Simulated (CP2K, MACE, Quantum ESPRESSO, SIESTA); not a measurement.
# Counterpoise by hand: MoS2 on W(110) (39 atoms), CP2K double zeta, PBE+D3(BJ)

The cell holds 39 atoms (24 W, 5 Mo and 10 S). Recipe: 1 layer(s) of MoS2 at its own lattice constant on a slab of W(110) strained in the plane by up to 1.9 % to a common cell of 44 Å^2; gaps of 2.35 Å as starting values, 15 Å of vacuum, lowest layers held; not relaxed, displaced by a Gaussian of 0.01 Å. Lattice constants are starting values near those of PBE.

Calculated with CP2K 2026.2: PBE+D3(BJ); DZVP-UZH, GTH-PBE potentials, 600 Ry; k-points 2×1×1. All runs use one cell and frozen positions; the face is 43.79 Å².

| run | free energy (eV) |
| --- | --- |
| whole cell | -56528.329 |
| lower part alone | -44499.194 |
| upper part alone | -12023.717 |
| lower part, with the upper part's basis functions | -44499.246 |
| upper part, with the lower part's basis functions | -12023.862 |

Task: Find the interaction energy per area with and without counterpoise, and the basis set superposition error of each part.

Worked:

Uncorrected: -56528.329 − (-44499.194) − (-12023.717) = -5.418 eV, or -123.7 meV/Å².

The added functions change the lower part by -44499.246 − (-44499.194) = -0.052 eV and the upper part by -12023.862 − (-12023.717) = -0.145 eV, both downwards, as a larger basis should.

Counterpoise: -56528.329 − (-44499.246) − (-12023.862) = -5.221 eV, or -119.2 meV/Å².

A plane-wave run of the same three cells (Quantum ESPRESSO, PBE+D3(BJ); plane waves, SSSP efficiency, 45/360 Ry; k-points 2×1×1), whose basis doesn't follow the atoms, gives -5.433 eV, or -124.1 meV/Å². The uncorrected value lies 0.3 meV/Å² from it and the corrected one 4.8, on the same side.

Limits: the two programs also differ in potentials, and the geometry isn't a DFT minimum.

Measured cost of this study's runs, whether or not they are used above (PBE+D3(BJ), k-mesh 2×1×1), on shared hosts:

| program | run | formula | atoms | basis | hardware | runs | wall time |
| --- | --- | --- | --- | --- | --- | --- | --- |
| Quantum ESPRESSO's pw.x | SCF | Mo5W24S10 | 39 | – | 4 MPI ranks of Arm Neoverse V2 | 1 | 19 min |
| Quantum ESPRESSO's pw.x | SCF | W | 24 | – | 4 MPI ranks of Arm Neoverse V2 | 1 | 7.9 min |
| Quantum ESPRESSO's pw.x | SCF | MoS2 | 15 | – | 4 MPI ranks of Arm Neoverse V2 | 1 | 2.5 min |

[Hosts, paths, dates, database ids (printed as entryN), source tags and the programs' standing remarks are cut or masked in the printed files.]

[This study's Quantum ESPRESSO runs used version 7.5.]
